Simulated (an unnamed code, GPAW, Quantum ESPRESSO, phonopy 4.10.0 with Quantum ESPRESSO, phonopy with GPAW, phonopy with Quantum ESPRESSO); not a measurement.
## Cs2Ba (Fd-3m): frozen phonons in the unit cell

Wanted: relaxed cell and Γ modes of Cs2Ba (Fd-3m), from more than one program.

Method: DFT PBE, plane waves, GBRV ultrasoft pseudopotentials (first level), in Quantum ESPRESSO 7.5.

The structure was built from a prototype and need not be the compound's stable phase.

## 1. Starting point

It takes space group Fd-3m (No. 227, cubic). The conventional cell has a = 12.853 Å, b = 12.853 Å, c = 12.853 Å, α = 90.00°, β = 90.00°, γ = 90.00°. Nearest to Cs lie 6 Cs at 4.54 Å. Farther neighbours are not listed.

As a file:

```cif
data_structure
_symmetry_space_group_name_H-M 'P 1'
_symmetry_Int_Tables_number 1
_cell_length_a 9.0884
_cell_length_b 9.0884
_cell_length_c 9.0884
_cell_angle_alpha 60.000
_cell_angle_beta 60.000
_cell_angle_gamma 60.000
_cell_volume 530.83
loop_
_atom_site_label
_atom_site_type_symbol
_atom_site_fract_x
_atom_site_fract_y
_atom_site_fract_z
_atom_site_occupancy
Cs1 Cs 0.87500 0.37500 0.87500 1
Cs2 Cs 0.87500 0.87500 0.87500 1
Cs3 Cs 0.37500 0.87500 0.87500 1
Cs4 Cs 0.87500 0.87500 0.37500 1
Ba5 Ba 0.50000 0.50000 0.50000 1
Ba6 Ba 0.25000 0.25000 0.25000 1
```

## 2. A first look

A cheap run with smearing and empty bands tells whether the crystal has a gap, which sets the smearing width and the k meshes later on.

This step: DFT PBE, scalar-relativistic, plane waves, PAW; PAW set soft_1 (unnamed code).

input.yaml reads:

```yaml
crystal:
  lattice:
    - [-6.42649, 0.0, 6.42649]
    - [0.0, 6.42649, 6.42649]
    - [-6.42649, 6.42649, 0.0]
  atoms:
    - { symbol: Cs, position: [0.875, 0.375, 0.875] }
    - { symbol: Cs, position: [0.875, 0.875, 0.875] }
    - { symbol: Cs, position: [0.375, 0.875, 0.875] }
    - { symbol: Cs, position: [0.875, 0.875, 0.375] }
    - { symbol: Ba, position: [0.5, 0.5, 0.5] }
    - { symbol: Ba, position: [0.25, 0.25, 0.25] }
kpoints:
  mp_grid: { grid: [4, 4, 4] }
hamiltonian:
  xc: pbe
  pseudopotentials: { kind: paw, paw: { folder: soft_1 } }
scf:
  occupations: { method: gaussian, width: 0.1 }
output:
  forces: true
  stress: true
  eigenvalues: true
```

The run is started by

```bash
$ dft run input.yaml --threads 4 --pin off --max-ram 9216MiB --backend cpu --events-out ev --progress --plain --runs-dir out
```

Numbers of over 12 decimals in the logs are rounded to 6 here.

Log:

```text
Engine: dft, aarch64-unknown-linux-gnu
Pseudopotentials: kind: paw
Pseudopotential: Cs, paw, valence charge 9, recommended cutoff 420 eV (normal), soft_1/Cs.paw
Pseudopotential: Ba, paw, valence charge 10, recommended cutoff 420 eV (normal), soft_1/Ba.paw
Functional definition: PBE
  parameter kappa = 0.804
  parameter beta = 0.066725
  exchange = pbe_x(kappa = kappa, mu = beta*pi^2/3)
  correlation = pbe_c(beta = beta)
Crystal: 6 atoms, lattice volume = 530.825 Å³
Basis set: ecut = 420 eV, 10417 PW (Γ), exchange–correlation on 128×128×128 points (8 copies of the dense FFT grid, shifted against one another)
Bands: 34, of which v1, the nominal top of the filled ones, is band 28 counted from 1 (27 counted from 0)
Symmetry: 48 space group operations
Space group: Fd-3m (ITA 227), of the structure as read, at distance tolerance 8.1e-5 Å
k-points: 8 of 64
[...]
atom   1  Cs    -0.00000000    -0.00000000    -0.00000000
  atom   2  Cs    -0.00000000    -0.00000000     0.00000000
  atom   3  Cs    -0.00000000    -0.00000000    -0.00000000
  atom   4  Cs    -0.00000000    -0.00000000     0.00000000
  atom   5  Ba    -0.00000000     0.00000000     0.00000000
  atom   6  Ba     0.00000000     0.00000000     0.00000000
  max |Σ_I F_I| component: 4.63e-18 eV/Å
--- Stress (GPa, compression-positive) ---
        0.028479       0.000000       0.000000
       -0.000000       0.028479      -0.000000
       -0.000000       0.000000       0.028479
  P = ⅓ Tr σ = 0.0285 GPa (0.285 kbar)
--- Band table (eV; the first three rows and the last of 8) ---
  k-point 0: bands = [... 24 lower, 1.4007, 3.4082, 3.5660, 3.5660, 3.5660, 4.1168, 4.1168, 4.1174, ... 2 higher]
  k-point 1: bands = [... 24 lower, 1.6420, 3.0881, 3.3875, 3.6026, 3.6026, 3.9556, 3.9657, 3.9657, ... 2 higher]
  k-point 2: bands = [... 24 lower, 2.1875, 2.3970, 3.1999, 3.6253, 3.6253, 3.9842, 3.9842, 4.3448, ... 2 higher]
  k-point 7: bands = [... 24 lower, 2.5922, 2.5922, 2.9770, 2.9770, 3.9108, 3.9108, 4.0262, 4.0262, ... 2 higher]
[key lines of the parts left out:]
SCF converged after 8 iterations
Free energy (F): -34581.787565 eV
Fermi energy:    3.578672 eV
```

The job ended after 6 s (4 threads of Arm Neoverse N1, shared host; peak memory 1 GiB; 22 s of CPU time).

Worked out from the results:

```yaml
pressure: 0.02848 GPa
volume_per_atom: 88.47 Å³
gap_on_the_k_mesh: 0 eV
```

No gap opens on this mesh, so smearing is kept; the start stands at 0.028 GPa.

## 3. Relaxing the cell, Quantum ESPRESSO PBE

A level has its own equilibrium cell, which is sought here; levels that aren't relaxed below take the first one's cell. Plane waves with GBRV ultrasoft potentials: the basis doesn't move with the atoms and converges with the cutoff.

This step: DFT PBE, plane waves, GBRV ultrasoft pseudopotentials (Quantum ESPRESSO 7.5).

relax.py reads:

```python
import os
import numpy as np
from ase.io import read, write
from ase.calculators.espresso import Espresso, EspressoProfile
from ase.constraints import FixSymmetry
from ase.optimize import BFGS
from ase.filters import FrechetCellFilter

def calculator(label):
    return Espresso(profile=EspressoProfile(command='mpirun -n 4 pw.x -nk 4', pseudo_dir=os.path.abspath('pseudo')), directory=label,
                    pseudopotentials={'Cs': 'Cs.upf', 'Ba': 'Ba.upf'}, kpts=(6, 6, 6),
                    input_data=dict(ecutwfc=54.0, ecutrho=324.0, occupations='smearing', smearing='fd', degauss=0.00735, conv_thr=1e-10,
                                    mixing_beta=0.7, electron_maxstep=200, tprnfor=True, tstress=True, disk_io='none'))

atoms = read('POSCAR')
atoms.set_constraint(FixSymmetry(atoms, symprec=1e-3))
atoms.calc = calculator('relax')
opt = BFGS(FrechetCellFilter(atoms), trajectory='relax.traj')
if not opt.run(fmax=0.002, steps=80):
    raise RuntimeError('relaxation not converged')
print('cell', atoms.cell.cellpar().round(4), 'volume per atom', round(atoms.get_volume() / len(atoms), 4))
```

POSCAR reads:

```
Cs Ba
 1.0000000000000000
    -6.4264900000000003    0.0000000000000000    6.4264900000000003
     0.0000000000000000    6.4264900000000003    6.4264900000000003
    -6.4264900000000003    6.4264900000000003    0.0000000000000000
 Cs  Ba 
   4   2
Direct
  0.8749999999999999  0.3749999999999998  0.8750000000000001
  0.8749999999999999  0.8749999999999999  0.8750000000000001
  0.3749999999999998  0.8749999999999999  0.8750000000000001
  0.8750000000000001  0.8750000000000001  0.3749999999999999
  0.5000000000000000  0.5000000000000000  0.5000000000000000
  0.2500000000000000  0.2500000000000000  0.2500000000000000
```

The run is started by

```bash
$ python relax.py
```

Log:

```text
[clock times left out]
Step          Energy          fmax
BFGS:    0    -5343.482342        0.025100
BFGS:    1    -5343.482372        0.024780
BFGS:    2    -5343.483555        0.000659
cell [ 9.1311  9.1311  9.1311 60.     60.     60.    ] volume per atom 89.7219
```

The steps of the relaxation:

```tsv
step	energy less that of the first step (eV)	volume (Å³)
1	0.0000	530.83
2	0.0000	530.92
3	-0.0012	538.33
```

```tsv
conventional cell, symmetrised	before	after	change
a (Å)	12.853	12.913	+0.5 %
b (Å)	12.853	12.913	+0.5 %
c (Å)	12.853	12.913	+0.5 %
volume (Å³/atom)	88.47	89.72	+1.4 %
```

Final coordinates:

```
CELL_PARAMETERS angstrom
-6.45664 0.00000 6.45664
0.00000 6.45664 6.45664
-6.45664 6.45664 0.00000
ATOMIC_POSITIONS crystal
Cs 0.87500 0.37500 0.87500
Cs 0.87500 0.87500 0.87500
Cs 0.37500 0.87500 0.87500
Cs 0.87500 0.87500 0.37500
Ba 0.50000 0.50000 0.50000
Ba 0.25000 0.25000 0.25000
```

Numbers from this step:

```yaml
volume_per_atom: 89.72 Å³
```

The cutoff is raised for this step, since the stress converges more slowly than the forces and a low one would shrink the cell.

## 4. Forces on displaced atoms, Quantum ESPRESSO PBE (own cell)

At the zone centre all cells move alike, so single atoms of the unit cell are moved, by 0.02 Å along the few directions that symmetry leaves unlike.

forces.py reads:

```python
import os
import numpy as np
from ase.io import read, write
from ase.calculators.espresso import Espresso, EspressoProfile
from glob import glob

def calculator(label):
    return Espresso(profile=EspressoProfile(command='mpirun -n 4 pw.x -nk 4', pseudo_dir=os.path.abspath('pseudo')), directory=label,
                    pseudopotentials={'Cs': 'Cs.upf', 'Ba': 'Ba.upf'}, kpts=(6, 6, 6),
                    input_data=dict(ecutwfc=40.0, ecutrho=240.0, occupations='smearing', smearing='fd', degauss=0.00735, conv_thr=1e-10,
                                    mixing_beta=0.7, electron_maxstep=200, tprnfor=True, tstress=False, disk_io='none'))

forces = []
for name in sorted(glob('POSCAR-*')):
    atoms = read(name, format='vasp')
    atoms.calc = calculator(name.replace('POSCAR', 'disp'))
    forces.append(atoms.get_forces())
    print(name, 'energy', round(atoms.get_potential_energy(), 6), 'eV  largest force', round(float(abs(forces[-1]).max()), 5), 'eV/A', flush=True)
np.save('forces.npy', np.array(forces))
```

POSCAR reads:

```
Cs Ba
 1.0000000000000000
    -6.4566404999999998    0.0000000000000000    6.4566404999999989
     0.0000000000000000    6.4566404999999998    6.4566404999999989
    -6.4566405000000007    6.4566405000000007    0.0000000000000000
 Cs  Ba 
   4   2
Direct
  0.8749999999999998  0.3749999999999999  0.8750000000000000
  0.8749999999999998  0.8749999999999998  0.8750000000000000
  0.3749999999999999  0.8749999999999998  0.8750000000000000
  0.8750000000000000  0.8750000000000000  0.3750000000000000
  0.5000000000000000  0.5000000000000000  0.5000000000000000
  0.2500000000000000  0.2500000000000000  0.2500000000000000
```

displace.py reads:

```python
import phonopy
from phonopy.interface.calculator import read_crystal_structure, write_supercells_with_displacements

cell, info = read_crystal_structure('POSCAR', interface_mode='vasp')
ph = phonopy.Phonopy(cell, supercell_matrix=[1, 1, 1], primitive_matrix='P')
ph.generate_displacements(distance=0.02)
write_supercells_with_displacements('vasp', ph.supercell, ph.supercells_with_displacements)
ph.save('phonopy_disp.yaml')
print(len(ph.supercells_with_displacements), 'displaced supercells of', len(ph.supercell), 'atoms')
```

The run is started by

```bash
$ python displace.py
$ python forces.py
```

Log:

```text
POSCAR-001 energy -5343.473885 eV  largest force 0.0115 eV/A
POSCAR-002 energy -5343.473975 eV  largest force 0.00513 eV/A
```

The largest force components lie between 0.0051 and 0.011 eV/Å. The forces are taken at 40 Ry, well under the cutoff of the relaxation, so they carry a larger basis error.

## 5. From forces to phonons, Quantum ESPRESSO PBE (own cell)

Forces over shifts give the constants, symmetry fills in the rest, and the drift of the forces is removed so that the acoustic modes vanish at Γ.

phonons.py reads:

```python
import numpy as np
import phonopy

ph = phonopy.load('phonopy_disp.yaml', produce_fc=False, is_nac=False)
f = np.load('forces.npy')
ph.forces = f - f.mean(axis=1, keepdims=True)
ph.produce_force_constants()
ph.symmetrize_force_constants()
ph.run_qpoints([[0, 0, 0]])
print('THz', np.round(ph.qpoints.frequencies[0], 3))
ph.set_irreps([0, 0, 0], degeneracy_tolerance=0.05)
ph.show_irreps()
```

The run is started by

```bash
$ python phonons.py
```

Log:

```text
THz [-0.     0.     0.     0.271  0.271  0.271  0.79   0.79   0.79   0.92
  0.92   0.92   1.103  1.103  1.436  1.436  1.436  2.011]

-------------------------------
  Irreducible representations
-------------------------------
q-point: [0. 0. 0.]
Point group: m-3m
Point group at q-point: m-3m

Original rotation matrices:

     1         2         3         4         5         6
 --------  --------  --------  --------  --------  --------
  1  0  0   1  1  1   0  1  0   0  0 -1   0  0  1  -1  0  0
  0  1  0   0  0 -1   1  0  0   1  1  1  -1 -1 -1   0 -1  0
  0  0  1  -1  0  0  -1 -1 -1   0 -1  0   1  0  0   1  1  1

     7         8         9        10        11        12
 --------  --------  --------  --------  --------  --------
 -1 -1 -1   0 -1  0   0  0  1  -1  0  0  -1 -1 -1   0 -1  0
  0  0  1  -1  0  0   0  1  0   0  0 -1   1  0  0   1  1  1
  0  1  0   0  0 -1  -1 -1 -1   0 -1  0   0  0  1  -1  0  0

    13        14        15        16        17        18
 --------  --------  --------  --------  --------  --------
  1  0  0   1  1  1   0  1  0   0  0 -1  -1 -1 -1   0 -1  0
 -1 -1 -1   0 -1  0   0  0  1  -1  0  0   0  1  0   0  0 -1
  0  1  0   0  0 -1   1  0  0   1  1  1   1  0  0   1  1  1

    19        20        21        22        23        24
 --------  --------  --------  --------  --------  --------
  0  0  1  -1  0  0   0  1  0   0  0 -1   1  0  0   1  1  1
  1  0  0   1  1  1  -1 -1 -1   0 -1  0   0  0  1  -1  0  0
  0  1  0   0  0 -1   0  0  1  -1  0  0  -1 -1 -1   0 -1  0

    25        26        27        28        29        30
 --------  --------  --------  --------  --------  --------
 -1  0  0  -1 -1 -1   0 -1  0   0  0  1   0  0 -1   1  0  0
  0 -1  0   0  0  1  -1  0  0  -1 -1 -1   1  1  1   0  1  0
  0  0 -1   1  0  0   1  1  1   0  1  0  -1  0  0  -1 -1 -1

    31        32        33        34        35        36
 --------  --------  --------  --------  --------  --------
  1  1  1   0  1  0   0  0 -1   1  0  0   1  1  1   0  1  0
[...]
37        38        39        40        41        42
 --------  --------  --------  --------  --------  --------
[...]
43        44        45        46        47        48
 --------  --------  --------  --------  --------  --------
[...]
Transformation matrix:

-0.500 -0.000 -0.500
 0.000  0.500  0.500
 0.500  0.500  0.000

Rotation matrices after transformation matrix:

     E        C4       C4^2       C4       C4^2       C2
 --------  --------  --------  --------  --------  --------
[...]
C4^2       C2        C3        C2        C3        C4
 --------  --------  --------  --------  --------  --------
[...]
C3        C2        C3        C4        C3        C4
 --------  --------  --------  --------  --------  --------
[...]
C3        C2        C3        C2        C3        C4
 --------  --------  --------  --------  --------  --------
[...]
i        S4        sgh       S4        sgh       sgd
 --------  --------  --------  --------  --------  --------
[...]
sgh       sgd       S6        sgd       S6        S4
 --------  --------  --------  --------  --------  --------
[...]
0 -1  0  -1  0  0  -1  0  0   0  1  0   1  0  0   0 -1  0
  0  0  1   0  0  1   0 -1  0  -1  0  0   0  1  0   1  0  0

    S6        sgd       S6        S4        S6        S4
 --------  --------  --------  --------  --------  --------
  0  0  1   0  0  1   0  0  1   0  0  1   0 -1  0  -1  0  0
 -1  0  0   0  1  0   1  0  0   0 -1  0   0  0 -1   0  0 -1
  0  1  0   1  0  0   0 -1  0  -1  0  0  -1  0  0   0  1  0

    S6        sgd       S6        sgd       S6        S4
 --------  --------  --------  --------  --------  --------
  0  1  0   1  0  0   0  1  0   1  0  0   0 -1  0  -1  0  0
  0  0 -1   0  0 -1   0  0  1   0  0  1   0  0  1   0  0  1
  1  0  0   0 -1  0  -1  0  0   0  1  0   1  0  0   0 -1  0

Character table:

  1 (  -0.000): T1u
    ( 3,   0.0) ( 1,   0.0) ( 1, 180.0) ( 1,   0.0) ( 1, 180.0) ( 1, 180.0)
    ( 1, 180.0) ( 1, 180.0) ( 0,   0.0) ( 1, 180.0) ( 0,   0.0) ( 1,   0.0)
    ( 0,   0.0) ( 1, 180.0) ( 0,   0.0) ( 1,   0.0) ( 0,   0.0) ( 1,   0.0)
    ( 0,   0.0) ( 1, 180.0) ( 0,   0.0) ( 1, 180.0) ( 0,   0.0) ( 1,   0.0)
    ( 3, 180.0) ( 1, 180.0) ( 1,   0.0) ( 1, 180.0) ( 1,   0.0) ( 1,   0.0)
    ( 1,   0.0) ( 1,   0.0) ( 0,   0.0) ( 1,   0.0) ( 0,   0.0) ( 1, 180.0)
    ( 0,   0.0) ( 1,   0.0) ( 0,   0.0) ( 1, 180.0) ( 0,   0.0) ( 1, 180.0)
    ( 0,   0.0) ( 1,   0.0) ( 0,   0.0) ( 1,   0.0) ( 0,   0.0) ( 1, 180.0)

  4 (   0.271): T2u
    ( 3,   0.0) ( 1, 180.0) ( 1, 180.0) ( 1, 180.0) ( 1, 180.0) ( 1,   0.0)
    ( 1, 180.0) ( 1,   0.0) ( 0,   0.0) ( 1,   0.0) ( 0,   0.0) ( 1, 180.0)
    ( 0,   0.0) ( 1,   0.0) ( 0,   0.0) ( 1, 180.0) ( 0,   0.0) ( 1, 180.0)
    ( 0,   0.0) ( 1,   0.0) ( 0,   0.0) ( 1,   0.0) ( 0,   0.0) ( 1, 180.0)
    ( 3, 180.0) ( 1,   0.0) ( 1,   0.0) ( 1,   0.0) ( 1,   0.0) ( 1, 180.0)
    ( 1,   0.0) ( 1, 180.0) ( 0,   0.0) ( 1, 180.0) ( 0,   0.0) ( 1,   0.0)
    ( 0,   0.0) ( 1, 180.0) ( 0,   0.0) ( 1,   0.0) ( 0,   0.0) ( 1,   0.0)
    ( 0,   0.0) ( 1, 180.0) ( 0,   0.0) ( 1, 180.0) ( 0,   0.0) ( 1,   0.0)

  7 (   0.790): T2g
[...]
10 (   0.920): T1u
[...]
13 (   1.103): Eu
[...]
15 (   1.436): T1u
[...]
18 (   2.011): A2u
    ( 1,   0.0) ( 1, 180.0) ( 1,   0.0) ( 1, 180.0) ( 1,   0.0) ( 1, 180.0)
    ( 1,   0.0) ( 1, 180.0) ( 1,   0.0) ( 1, 180.0) ( 1,   0.0) ( 1, 180.0)
    ( 1,   0.0) ( 1, 180.0) ( 1,   0.0) ( 1, 180.0) ( 1,   0.0) ( 1, 180.0)
    ( 1,   0.0) ( 1, 180.0) ( 1,   0.0) ( 1, 180.0) ( 1,   0.0) ( 1, 180.0)
    ( 1, 180.0) ( 1,   0.0) ( 1, 180.0) ( 1,   0.0) ( 1, 180.0) ( 1,   0.0)
    ( 1, 180.0) ( 1,   0.0) ( 1, 180.0) ( 1,   0.0) ( 1, 180.0) ( 1,   0.0)
    ( 1, 180.0) ( 1,   0.0) ( 1, 180.0) ( 1,   0.0) ( 1, 180.0) ( 1,   0.0)
    ( 1, 180.0) ( 1,   0.0) ( 1, 180.0) ( 1,   0.0) ( 1, 180.0) ( 1,   0.0)
```

Worked out from the results:

| Property | Result |
| --- | --- |
| highest optical zone-centre mode (no LO-TO term) | 67.06 cm⁻¹ |
| lowest optical zone-centre mode | 9.05 cm⁻¹ |

No LO-TO term; unit eigenvectors of the mass-weighted matrix. The modes at Γ (shares of kinetic energy by element, %):

```tsv
mode	frequency (cm⁻¹)	symmetry	Cs %	Ba %
1	0.0	T1u	66	34
2	0.0	T1u	66	34
3	0.0	T1u	66	34
4	9.1	T2u	100	0
5	9.1	T2u	100	0
6	9.1	T2u	100	0
7	26.3	T2g	0	100
8	26.3	T2g	0	100
9	26.3	T2g	0	100
10	30.7	T1u	43	57
11	30.7	T1u	43	57
12	30.7	T1u	43	57
13	36.8	Eu	100	0
14	36.8	Eu	100	0
15	47.9	T1u	91	9
16	47.9	T1u	91	9
17	47.9	T1u	91	9
18	67.1	A2u	100	0
```

Displacements in mode 8 (26.3 cm⁻¹), the largest set to 1:
```
Cs1  0.00  0.00  0.00
Cs2  0.00  0.00  0.00
Cs3  0.00  0.00  0.00
Cs4  0.00  0.00  0.00
Ba5 -0.02 -0.57  1.00
Ba6  0.02  0.57 -1.00
```

Displacements in mode 18 (67.1 cm⁻¹), the largest set to 1:
```
Cs1  1.00  1.00  1.00
Cs2  1.00 -1.00 -1.00
Cs3 -1.00 -1.00  1.00
Cs4 -1.00  1.00 -1.00
Ba5  0.00  0.00  0.00
Ba6  0.00  0.00  0.00
```

The lowest optical mode at Γ lies at 9 cm⁻¹.

## 6. Relaxing the cell, GPAW PBE

A level has its own equilibrium cell, which is sought here; levels that aren't relaxed below take the first one's cell. Plane waves don't move with the atoms and converge with the cutoff; the PAW setups add fixed atomic parts.

This step: DFT PBE, scalar-relativistic, plane waves, GPAW PAW setups (GPAW 26.7.0).

relax.py reads:

```python
import os
import numpy as np
from ase.io import read, write
from gpaw import GPAW, PW, FermiDirac
from ase.constraints import FixSymmetry
from ase.optimize import BFGS
from ase.filters import FrechetCellFilter

def calculator(label):
    return GPAW(mode=PW(650), xc='PBE', kpts={'size': (6, 6, 6), 'gamma': True}, occupations=FermiDirac(0.1),
                convergence={'forces': 1e-4, 'density': 1e-7}, maxiter=200, txt=label + '.txt')

atoms = read('POSCAR')
atoms.set_constraint(FixSymmetry(atoms, symprec=1e-3))
atoms.calc = calculator('relax')
opt = BFGS(FrechetCellFilter(atoms), trajectory='relax.traj')
if not opt.run(fmax=0.002, steps=80):
    raise RuntimeError('relaxation not converged')
print('cell', atoms.cell.cellpar().round(4), 'volume per atom', round(atoms.get_volume() / len(atoms), 4))
```

POSCAR is that of step 4.

The run is started by

```bash
$ mpirun -n 4 gpaw python relax.py
```

Log:

```text
[clock times left out]
Step          Energy          fmax
BFGS:    0       -5.951088        0.000725
cell [ 9.1311  9.1311  9.1311 60.     60.     60.    ] volume per atom 89.7219
cell [ 9.1311  9.1311  9.1311 60.     60.     60.    ] volume per atom 89.7219
cell [ 9.1311  9.1311  9.1311 60.     60.     60.    ] volume per atom 89.7219
cell [ 9.1311  9.1311  9.1311 60.     60.     60.    ] volume per atom 89.7219
```

Little changed from the start: no atom moved by 0.005 Å and no cell edge by 0.1 %.

Its volume is that of the first level within 0.05 %. The cutoff is raised for this step, since the stress converges more slowly than the forces and a low one would shrink the cell.

## 7. Displaced cells, GPAW PBE (own cell)

forces.py reads:

```python
import os
import numpy as np
from ase.io import read, write
from gpaw import GPAW, PW, FermiDirac
from glob import glob
from ase.parallel import parprint, world

def calculator(label):
    return GPAW(mode=PW(500), xc='PBE', kpts={'size': (6, 6, 6), 'gamma': True}, occupations=FermiDirac(0.1),
                convergence={'forces': 1e-4, 'density': 1e-7}, maxiter=200, txt=label + '.txt')

forces = []
for name in sorted(glob('POSCAR-*')):
    atoms = read(name, format='vasp')
    atoms.calc = calculator(name.replace('POSCAR', 'disp'))
    forces.append(atoms.get_forces())
    parprint(name, 'energy', round(atoms.get_potential_energy(), 6), 'eV  largest force', round(float(abs(forces[-1]).max()), 5), 'eV/A', flush=True)
if world.rank == 0:
    np.save('forces.npy', np.array(forces))
```

POSCAR is that of step 6.

displace.py is that of step 4.

The run is started by

```bash
$ python displace.py
$ mpirun -n 4 gpaw python forces.py
```

Log:

```text
POSCAR-001 energy -5.816712 eV  largest force 0.01159 eV/A
POSCAR-002 energy -5.816778 eV  largest force 0.00517 eV/A
```

Worked out from the results:

```
net force left over, by displaced cell : 0, 0 eV/Å
```

The largest force components lie between 0.0052 and 0.012 eV/Å.

[end of part 1 of 2]

[Host names and launcher messages were left out of these logs when they were recorded.]

[Logs are printed without paths, hosts, clocks, repeated set-up lines and the standing remarks that a program may print on its own settings, such as how far it seeks lower states.]

[Hosts, paths, dates, database ids (printed as entryN), source tags and the programs' standing remarks are cut or masked in the printed files.]
